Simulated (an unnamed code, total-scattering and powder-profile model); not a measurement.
## A powder scan of K3Al

Simulated profile: kinematic lines, pseudo-Voigt shape with a Gaussian part from the instrument and a Lorentzian part 0.9λ/(D cos θ) + 4ε tan θ from the sample; no absorption or asymmetry.

Set-up: Cu Kα1+Kα2 X-rays, λ = 1.5406 Å (Kα1); 5° to 95° in steps of 0.013°; instrument width H² = U tan²θ + V tan θ + W with U = 0.0285, V = -0.0079, W = 0.00899 deg²; strongest peak 30000 counts, Poisson noise, background 2 % of it at low angle. The phase is pure K3Al. A made-up structure: cell and coordinates come from a PBE relaxation of a made-up starting structure. Peaks picked from the smoothed scan:

```
2θ (°)  height  FWHM (°)
15.378     2.9     0.134
21.831     2.3     0.147
26.800   100.0     0.155
31.037    46.0     0.166
34.799     1.0     0.187
38.253     0.7     0.231
44.459    24.0     0.212
52.663    24.0     0.243
55.195     6.5     0.258
64.683     2.6     0.289
71.316     6.4     0.329
73.461     5.6     0.336
81.867     3.6     0.266
88.041     3.4     0.274
```

Picked widths are read at half the prominence, so those of peaks with close neighbours or at the end of the range are artefacts. Each line has a Kα2 partner, which isn't picked apart here.

**Task.** Index the well-separated peaks and refine the cell.

On cubic axes (1/d² = (h² + k² + l²)/a²) the peaks free of neighbours at other d are 15.378° = 100, 21.831° = 110, 26.800° = 111, 31.037° = 200, 44.459° = 220, 52.663° = 311, 55.195° = 222, 64.683° = 400, 71.316° = 331, 73.461° = 420, 81.867° = 422, 88.041° = 511+333. Least squares on the picked positions gives a = 5.7597 Å, r.m.s. 0.0095° in 2θ. The other picked peaks are weak, overlap or lie at the end of the range, and are left out of the fit. Where Kα1 and Kα2 aren't resolved the maximum lies above the Kα1 position, which biases the cell low.

The simulation used a = 5.7601 Å in Pm-3m, with crystallites of 200 nm and microstrain 0.0002; 17 lines above 0.2 % of the strongest lie in the range and 14 maxima were picked. The fitted edges miss the true ones by up to 0.0004 Å.

In the true structure no condition holds for general hkl: the lattice is primitive. The space group sets no further condition on zones or rows. Absences alone leave P23, Pm-3, P432, P-43m and Pm-3m; intensities must choose among them.

The run (unnamed code, cell relaxation, PBE, K3Al, 4 atoms, k-mesh 5×5×5, cutoff 420 eV) took 0.93 s on 4 threads of AMD EPYC 9B45 (Zen 5), shared host.

[Logs are printed without paths, hosts, clocks, repeated set-up lines and the standing remarks that a program may print on its own settings, such as how far it seeks lower states.]

[A formula made up here can match a known compound.]
